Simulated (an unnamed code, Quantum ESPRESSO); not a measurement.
# Mode couplings of Zn (P6_3/mmc) in a second program

Aim: mode couplings and λ of Zn (P6_3/mmc) by double-delta sums in Quantum ESPRESSO. The first relaxation steps of the session are not shown, so no cell shown is the starting entry, unless a step says so.

Method: DFT PBE, scalar-relativistic, plane waves, PAW, in the first sound run; inputs show where later runs differ, in the unnamed code and Quantum ESPRESSO 7.5.

### 1. The cell after earlier relaxation steps

Symmetry: P6_3/mmc, No. 194, hexagonal system. The conventional cell has a = 2.620 Å, b = 2.620 Å, c = 5.206 Å, α = 90.00°, β = 90.00°, γ = 120.00°. Zn has 6 Zn at 2.62 Å nearest.

### 2. Relaxing tightly for phonons

Phonons are second derivatives about the minimum, so the remaining forces must be small: the thresholds are tightened. Earlier relaxation steps are not shown.

File input.yaml:

```yaml
crystal:
  lattice:
    - [2.6201249656, 0.0, 0.0]
    - [-1.3100624828, 2.2690947813, 0.0]
    - [0.0, 0.0, 5.2059670433]
  atoms:
    - { symbol: Zn, position: [0.3333333333, 0.6666666667, 0.25] }
    - { symbol: Zn, position: [0.6666666667, 0.3333333333, 0.75] }
kpoints:
  mp_grid: { grid: [12, 12, 6] }
hamiltonian:
  xc: pbe
scf:
  occupations: { method: methfessel_paxton, width: 0.2 }
output:
  forces: true
  stress: true
  eigenvalues: true
relax:
  adjacent_minimum: "off"
  f_tol: 0.001
  max_steps: 60
  cell: { stress_tol: 0.01 }
```

The run is started by

```sh
$ dft run input.yaml --threads 4 --pin off --max-ram 8192MiB --backend cpu --events-out ev --progress --plain --runs-dir out
```

Numbers of over 12 decimals in the logs are rounded to 6 here.

Log:

```text
[the first part of the log is left out]
  E_hartree    = 1305.252939
  E_xc         = -275.479457
  E_vxc        = -105.287365  (∫ρ·V_xc dr)
  E_paw        = -3649.110439  (= ΣΔE_a)
  E_vpaw       = -782.647695  (= ΣTr[D̂ρ^β])
  E_aug_tail   = -0.000687  (compensation charges beyond the density's cutoff)
  E_ewald      = -2387.506967
  E_smearing   = -0.001984  (= −TS)
  E_closure    = 0.000000  (closes the sum)
  Σ components = -6638.074799   (vs F -6638.074799, Δ=0.00e0)
--- Forces (eV/Å), atoms counted from 1 ---
  atom   1  Zn     0.00000000     0.00000000     0.00000000
  atom   2  Zn     0.00000000    -0.00000000     0.00000000
  max |Σ_I F_I| component: 5.55e-17 eV/Å
--- Stress (GPa, compression-positive) ---
        0.001986      -0.000000       0.000000
       -0.000000       0.001986       0.000000
        0.000000       0.000000       0.000788
  P = ⅓ Tr σ = 0.0016 GPa (0.016 kbar)
--- Band table (eV; the first three rows and the last of 76) ---
  k-point 0: bands = ["0.4880", "2.1001", "2.8359", "3.1250", "3.1250", "3.1593", "3.1593", "3.5781", "3.5781", "3.7203", "3.7203", "6.9723", "7.0123", "22.0525", "25.9162", "29.3116"]
  k-point 1: bands = ["0.6317", "2.0707", "2.8500", "3.1252", "3.1252", "3.1553", "3.1553", "3.5897", "3.5897", "3.7126", "3.7126", "5.2562", "9.0712", "20.0183", "28.1548", "29.4582"]
  k-point 2: bands = ["1.0347", "1.9355", "2.9222", "3.1277", "3.1277", "3.1453", "3.1453", "3.6196", "3.6196", "3.6902", "3.6902", "3.9420", "11.4552", "17.0104", "29.8740", "29.8740"]
  k-point 75: bands = ["2.9352", "2.9352", "3.0019", "3.0019", "3.1466", "3.1466", "3.3008", "3.3008", "3.6769", "3.6769", "12.0676", "12.0676", "12.7603", "12.7603", "13.2666", "13.2666"]
--- Relaxed structure (3 steps of the walk, 3 accepted, 1 SCFs on fresh bases) ---
  F+E_penalty+E_count = -6638.07479871 eV   max|allowed force component| = 2.591e-16 eV/Å   (the final SCF, on the basis selected at the relaxed cell)
  cell:  # Å, volume = 30.9460 Å³
    - [2.620472, 0.0, 0.0]
    - [-1.310236, 2.269395, 0.0]
    - [0.0, 0.0, 5.203733]
  atoms:
    - { symbol: Zn, position: [0.333333, 0.666667, 0.250000] }
    - { symbol: Zn, position: [0.666667, 0.333333, 0.75] }
```

Wall time 2.5 s (4 threads of Arm Neoverse V1, shared host); peak memory 0.34 GiB.

Little changed from the start: no atom moved by 0.005 Å and no cell edge by 0.1 %.

This step gave:

* pressure: 0.001586 GPa
* volume per atom: 15.47 Å³
* metallic on mesh: yes
* gap on the k-mesh: 0 eV

The largest force is now zero by symmetry and the largest stress component 0.0020 GPa.

### 3. Second program, ground state

ph.x needs a tightly converged ground state on the same k mesh; the cell is that of the step before.

This step: DFT PBE, scalar-relativistic, plane waves, GBRV ultrasoft pseudopotentials (Quantum ESPRESSO 7.5).

File pw.in:

```
&control
   calculation = 'scf'
   prefix = 'x'
   outdir = './tmp'
   pseudo_dir = './pseudo'
   tprnfor = .true.
   tstress = .true.
/
&system
   ibrav = 4
   celldm(1) = 4.95197425
   celldm(3) = 1.98579996
   nat = 2
   ntyp = 1
   ecutwfc = 52.0
   ecutrho = 416.0
   occupations = 'smearing'
   smearing = 'fd'
   degauss = 0.00734986
   nbnd = 31
/
&electrons
   conv_thr = 1.0d-11
   mixing_beta = 0.5
/
ATOMIC_SPECIES
 Zn     65.3800  Zn.upf
ATOMIC_POSITIONS crystal
 Zn     0.333333333   0.666666667   0.250000000
 Zn     0.666666667   0.333333333   0.750000000
K_POINTS automatic
 12 12 6 0 0 0
```

The run is started by

```sh
$ OMP_NUM_THREADS=1 mpirun -n 4 pw.x -nk 4 -in pw.in > pw.x.log
```

Log:

```text
Program PWSCF v.7.5

     This program is part of the open-source Quantum ESPRESSO suite
     for quantum simulation of materials; please cite
         "P. Giannozzi et al., J. Phys.:Condens. Matter 21 395502 (2009);
         "P. Giannozzi et al., J. Phys.:Condens. Matter 29 465901 (2017);
         "P. Giannozzi et al., J. Chem. Phys. 152 154105 (2020);
     in publications or presentations arising from this work. More details at

     G-vector sticks info
     --------------------
     sticks:   dense  smooth     PW     G-vecs:    dense   smooth      PW
     Sum         703     349    109                29889    10593    1873

     Using Slab Decomposition

     bravais-lattice index     =            4
     lattice parameter (alat)  =       4.9520  a.u.
     unit-cell volume          =     208.8340 (a.u.)^3
     number of atoms/cell      =            2
     number of atomic types    =            1
     number of electrons       =        40.00
     number of Kohn-Sham states=           31
     kinetic-energy cutoff     =      52.0000  Ry
     charge density cutoff     =     416.0000  Ry
     scf convergence threshold =      1.0E-11
     mixing beta               =       0.5000
     number of iterations used =            8  plain     mixing
     Exchange-correlation= SLA  PW   PBE  PBE
                           (   1   4   3   4   0   0   0)

     celldm(1)=   4.951974  celldm(2)=   0.000000  celldm(3)=   1.985800
     celldm(4)=   0.000000  celldm(5)=   0.000000  celldm(6)=   0.000000

     crystal axes: (cart. coord. in units of alat)
               a(1) = (   1.000000   0.000000   0.000000 )
               a(2) = (  -0.500000   0.866025   0.000000 )
               a(3) = (   0.000000   0.000000   1.985800 )

     reciprocal axes: (cart. coord. in units 2 pi/alat)
               b(1) = (  1.000000  0.577350 -0.000000 )
               b(2) = (  0.000000  1.154701  0.000000 )
               b(3) = (  0.000000 -0.000000  0.503575 )

     PseudoPot. # 1 for Zn read from file:
     ./pseudo/Zn.upf
     Pseudo is Ultrasoft, Zval = 20.0
     Using radial grid of  943 points,  6 beta functions with:
                l(1) =   0
                l(2) =   0
                l(3) =   1
                l(4) =   1
                l(5) =   2
                l(6) =   2
     Q(r) pseudized with  8 coefficients,  rinner =    1.100   1.100   1.100
                                                       1.100   1.100

     atomic species   valence    mass     pseudopotential
     Zn               20.00    65.38000     Zn( 1.00)

     24 Sym. Ops., with inversion, found (12 have fractional translation)

   Cartesian axes

     site n.     atom                  positions (alat units)
         1        Zn     tau(   1) = (  -0.0000000   0.5773503   0.4964500  )
         2        Zn     tau(   2) = (   0.5000000   0.2886751   1.4893500  )

     number of k points=    76  Fermi-Dirac smearing, width (Ry)=  0.0073
                       cart. coord. in units 2pi/alat
        k(    1) = (   0.0000000   0.0000000   0.0000000), wk =   0.0023148
        k(    2) = (   0.0000000   0.0000000   0.0839292), wk =   0.0046296
        k(    3) = (   0.0000000   0.0000000   0.1678585), wk =   0.0046296
        k(    4) = (   0.0000000   0.0000000  -0.2517877), wk =   0.0023148
        k(    5) = (   0.0000000   0.0962250   0.0000000), wk =   0.0138889
        k(    6) = (   0.0000000   0.0962250   0.0839292), wk =   0.0277778
        k(    7) = (   0.0000000   0.0962250   0.1678585), wk =   0.0277778
        k(    8) = (   0.0000000   0.0962250  -0.2517877), wk =   0.0138889
        k(    9) = (   0.0000000   0.1924501   0.0000000), wk =   0.0138889
        k(   10) = (   0.0000000   0.1924501   0.0839292), wk =   0.0277778
        k(   11) = (   0.0000000   0.1924501   0.1678585), wk =   0.0277778
        k(   12) = (   0.0000000   0.1924501  -0.2517877), wk =   0.0138889
        k(   13) = (   0.0000000   0.2886751   0.0000000), wk =   0.0138889
        k(   14) = (   0.0000000   0.2886751   0.0839292), wk =   0.0277778
        k(   15) = (   0.0000000   0.2886751   0.1678585), wk =   0.0277778
        k(   16) = (   0.0000000   0.2886751  -0.2517877), wk =   0.0138889
[...]
k(   69) = (   0.2500000   0.5292377   0.0000000), wk =   0.0277778
        k(   70) = (   0.2500000   0.5292377   0.0839292), wk =   0.0555556
        k(   71) = (   0.2500000   0.5292377   0.1678585), wk =   0.0555556
        k(   72) = (   0.2500000   0.5292377  -0.2517877), wk =   0.0277778
        k(   73) = (   0.3333333   0.5773503   0.0000000), wk =   0.0046296
        k(   74) = (   0.3333333   0.5773503   0.0839292), wk =   0.0092593
        k(   75) = (   0.3333333   0.5773503   0.1678585), wk =   0.0092593
        k(   76) = (   0.3333333   0.5773503  -0.2517877), wk =   0.0046296

     Dense  grid:    29889 G-vectors     FFT dimensions: (  36,  36,  64)

     Smooth grid:    10593 G-vectors     FFT dimensions: (  24,  24,  48)

     Initial potential from superposition of free atoms

     starting charge      39.9997, renormalised to      40.0000
     Starting wfcs are   26 randomized atomic wfcs +    5 random wfcs

     Self-consistent Calculation

     iteration #  1     ecut=    52.00 Ry     beta= 0.50
     Davidson diagonalization with overlap
     ethr =  1.00E-02,  avg # of iterations =  4.5

     Threshold (ethr) on eigenvalues was too large:
     Diagonalizing with lowered threshold

     Davidson diagonalization with overlap
     ethr =  1.68E-04,  avg # of iterations =  2.0

     total energy              =    -923.08712544 Ry
     estimated scf accuracy    <       0.06627963 Ry

     iteration #  2     ecut=    52.00 Ry     beta= 0.50
     Davidson diagonalization with overlap
     ethr =  1.66E-04,  avg # of iterations =  2.0

     total energy              =    -923.10479806 Ry
     estimated scf accuracy    <       0.03373404 Ry

     iteration #  3     ecut=    52.00 Ry     beta= 0.50
     Davidson diagonalization with overlap
     ethr =  8.43E-05,  avg # of iterations =  2.1

     total energy              =    -923.11050705 Ry
     estimated scf accuracy    <       0.00122642 Ry

     iteration #  4     ecut=    52.00 Ry     beta= 0.50
     Davidson diagonalization with overlap
     ethr =  3.07E-06,  avg # of iterations =  2.6

     total energy              =    -923.11053860 Ry
     estimated scf accuracy    <       0.00003811 Ry

     iteration #  5     ecut=    52.00 Ry     beta= 0.50
     Davidson diagonalization with overlap
[...]
6.0464   6.0502   6.1252   6.6649  14.0983  19.6535  29.1161  30.7476
    30.8481  31.9766  32.5588  33.2215  34.6853  36.4806  37.4209

          k = 0.0000 0.0962-0.2518 (  1330 PWs)   bands (ev):

  -113.3827-113.3827 -67.5332 -67.5332 -67.5166 -67.5166 -67.5148 -67.5148
     4.1790   4.1790   5.5337   5.5337   5.5926   5.5926   5.6216   5.6216
     6.0878   6.0878   6.1633   6.1633  16.7568  16.7568  29.8564  29.8564
    31.5252  31.5252  32.5344  32.5344  37.1489  37.1490  37.5887

          k = 0.0000 0.1925 0.0000 (  1332 PWs)   bands (ev):

  -113.3823-113.3818 -67.5359 -67.5293 -67.5232 -67.5226 -67.5169 -67.5161
[...]
28.2776  29.7315  30.6291  30.8746  32.8327  34.6774  35.2300

          k = 0.0000 0.1925 0.0839 (  1324 PWs)   bands (ev):

  -113.3822-113.3819 -67.5354 -67.5296 -67.5232 -67.5226 -67.5168 -67.5161
[...]
28.3003  30.3410  31.5062  32.0081  32.1441  33.7472  36.5652

          k = 0.0000 0.1925 0.1679 (  1328 PWs)   bands (ev):

  -113.3822-113.3819 -67.5342 -67.5309 -67.5231 -67.5227 -67.5167 -67.5163
[...]
28.8063  30.7339  30.8274  32.1918  34.2239  35.4851  38.2843

          k = 0.0000 0.1925-0.2518 (  1324 PWs)   bands (ev):

  -113.3820-113.3820 -67.5325 -67.5325 -67.5229 -67.5229 -67.5164 -67.5164
[...]
29.6301  29.6301  31.4196  31.4196  36.7346  36.7346  39.1642

          k = 0.0000 0.2887 0.0000 (  1338 PWs)   bands (ev):

  -113.3814-113.3810 -67.5345 -67.5320 -67.5313 -67.5288 -67.5192 -67.5183
[...]
26.4711  27.7942  29.0745  30.3732  31.1192  33.1941  34.5081

          k = 0.0000 0.2887 0.0839 (  1330 PWs)   bands (ev):

  -113.3814-113.3810 -67.5341 -67.5318 -67.5314 -67.5290 -67.5191 -67.5183
[...]
26.6475  28.5847  29.5852  30.3700  31.8025  33.0389  35.5193

          k = 0.0000 0.2887 0.1679 (  1325 PWs)   bands (ev):

  -113.3813-113.3811 -67.5335 -67.5319 -67.5312 -67.5296 -67.5190 -67.5185
[...]
27.1689  29.1243  29.8048  30.6471  31.4392  35.7109  36.3726

          k = 0.0000 0.2887-0.2518 (  1314 PWs)   bands (ev):

  -113.3812-113.3812 -67.5326 -67.5326 -67.5304 -67.5304 -67.5187 -67.5187
[...]
28.0112  28.0112  30.4069  30.4069  33.2972  33.2972  39.6465

          k = 0.0000 0.3849 0.0000 (  1328 PWs)   bands (ev):

[...]
k = 0.0000 0.3849 0.0839 (  1326 PWs)   bands (ev):

[...]
k = 0.0000 0.3849 0.1679 (  1323 PWs)   bands (ev):

[...]
k = 0.0000 0.3849-0.2518 (  1320 PWs)   bands (ev):

[...]
k = 0.0000 0.4811 0.0000 (  1324 PWs)   bands (ev):

[...]
k = 0.0000 0.4811-0.2518 (  1326 PWs)   bands (ev):

[...]
k = 0.0000-0.5774 0.0000 (  1304 PWs)   bands (ev):

[...]
k = 0.0000-0.5774 0.0839 (  1324 PWs)   bands (ev):

[...]
k = 0.0000-0.5774 0.1679 (  1326 PWs)   bands (ev):

[...]
k = 0.0000-0.5774-0.2518 (  1332 PWs)   bands (ev):

[...]
k = 0.0833 0.1443-0.2518 (  1328 PWs)   bands (ev):

[...]
k = 0.0833 0.2406-0.2518 (  1322 PWs)   bands (ev):

[...]
k = 0.0833 0.3368-0.2518 (  1316 PWs)   bands (ev):

[...]
k = 0.0833 0.4330-0.2518 (  1324 PWs)   bands (ev):

[...]
k = 0.0833 0.5292-0.2518 (  1320 PWs)   bands (ev):

[...]
k = 0.1667 0.2887-0.2518 (  1318 PWs)   bands (ev):

[...]
k = 0.1667 0.3849-0.2518 (  1316 PWs)   bands (ev):

[...]
k = 0.1667 0.4811-0.2518 (  1324 PWs)   bands (ev):

[...]
k = 0.1667 0.5774-0.2518 (  1332 PWs)   bands (ev):

[...]
k = 0.2500 0.4330 0.0839 (  1317 PWs)   bands (ev):

[...]
k = 0.2500 0.4330 0.1679 (  1320 PWs)   bands (ev):

[...]
k = 0.2500 0.4330-0.2518 (  1322 PWs)   bands (ev):

[...]
k = 0.2500 0.5292 0.0000 (  1312 PWs)   bands (ev):

  -113.3792-113.3791 -67.5431 -67.5426 -67.5336 -67.5327 -67.5300 -67.5287
[...]
20.4655  21.2966  23.2480  33.2335  34.3466  35.9140  36.9383

          k = 0.2500 0.5292 0.0839 (  1311 PWs)   bands (ev):

  -113.3792-113.3791 -67.5431 -67.5426 -67.5336 -67.5329 -67.5298 -67.5287
[...]
20.2780  21.8758  24.3491  30.6953  32.8844  35.0585  37.6135

          k = 0.2500 0.5292 0.1679 (  1318 PWs)   bands (ev):

  -113.3792-113.3792 -67.5431 -67.5429 -67.5336 -67.5331 -67.5294 -67.5288
[...]
21.4901  23.5622  26.0689  28.2767  30.0937  32.1645  39.1241

          k = 0.2500 0.5292-0.2518 (  1320 PWs)   bands (ev):

  -113.3792-113.3792 -67.5430 -67.5430 -67.5334 -67.5334 -67.5290 -67.5290
[...]
23.4949  23.4949  27.1919  27.1919  29.6905  29.6905  39.8889

          k = 0.3333 0.5774 0.0000 (  1308 PWs)   bands (ev):

  -113.3791-113.3791 -67.5394 -67.5388 -67.5388 -67.5381 -67.5292 -67.5292
     5.2896   5.4569   5.4569   5.4911   5.5627   5.5627   5.7078   5.8985
     6.0331   6.0331  13.7094  13.7094  13.7456  17.8449  18.9479  18.9479
    19.5214  19.5214  21.8852  35.2228  35.2228  35.3216  36.4912

          k = 0.3333 0.5774 0.0839 (  1314 PWs)   bands (ev):

  -113.3791-113.3791 -67.5393 -67.5388 -67.5388 -67.5381 -67.5292 -67.5292
     5.3128   5.4318   5.4318   5.4897   5.5710   5.5710   5.7074   5.8694
     6.0558   6.0558  13.8337  13.8337  13.9161  17.2655  17.5864  17.5864
    21.1557  21.1557  22.7281  32.5787  32.8045  32.8045  39.4697

          k = 0.3333 0.5774 0.1679 (  1311 PWs)   bands (ev):

  -113.3791-113.3791 -67.5391 -67.5390 -67.5390 -67.5384 -67.5290 -67.5290
     5.3728   5.3917   5.3917   5.4786   5.5804   5.5804   5.7118   5.8009
     6.0984   6.0984  14.1840  14.1840  14.4129  16.2002  16.3250  16.3250
    23.1586  23.1586  24.5878  29.6092  30.0212  30.0212  42.6007

          k = 0.3333 0.5774-0.2518 (  1314 PWs)   bands (ev):

  -113.3791-113.3791 -67.5391 -67.5391 -67.5387 -67.5387 -67.5290 -67.5290
     5.3745   5.3745   5.4397   5.4397   5.5835   5.5835   5.7386   5.7386
     6.1185   6.1185  14.5005  14.5005  15.1965  15.1965  15.6996  15.6996
    24.3980  24.3980  26.9281  26.9281  28.5131  28.5131  43.9379

     the Fermi energy is    13.1227 ev

!    total energy              =    -923.11055581 Ry
     estimated scf accuracy    <          1.7E-12 Ry
     smearing contrib. (-TS)   =      -0.00078351 Ry
     internal energy E=F+TS    =    -923.10977230 Ry

     The total energy is F=E-TS. E is the sum of the following terms:
     one-electron contribution =    -731.02050512 Ry
     hartree contribution      =     379.70866356 Ry
     xc contribution           =     -84.35758241 Ry
     ewald contribution        =    -487.44034834 Ry

     convergence has been achieved in   9 iterations

     Forces acting on atoms (cartesian axes, Ry/au):

     atom    1 type  1   force =     0.00000000    0.00000000    0.00000000
     atom    2 type  1   force =     0.00000000    0.00000000    0.00000000

     Total force =     0.000000     Total SCF correction =     0.000000

     Computing stress (Cartesian axis) and pressure

          total   stress  (Ry/bohr**3)                   (kbar)     P=       -4.24
  -0.00002969  -0.00000000   0.00000000           -4.37       -0.00        0.00
  -0.00000000  -0.00002969   0.00000000           -0.00       -4.37        0.00
   0.00000000   0.00000000  -0.00002707            0.00        0.00       -3.98

     Writing all to output data dir ./tmp/x.save/ :
     XML data file, charge density, pseudopotentials, collected wavefunctions

   JOB DONE.
```

Hardware: 4 MPI ranks.

Numbers from this step:

| Quantity | Value |
| --- | --- |
| pressure | -0.424 GPa |

With these potentials, mesh and smearing the cell is at -0.42 GPa.

(Part 1 of 5 ends here.)

[Logs are printed without paths, hosts, clocks, repeated set-up lines and the standing remarks that a program may print on its own settings, such as how far it seeks lower states.]

[Hosts, paths, dates, database ids (printed as entryN), source tags and the programs' standing remarks are cut or masked in the printed files.]
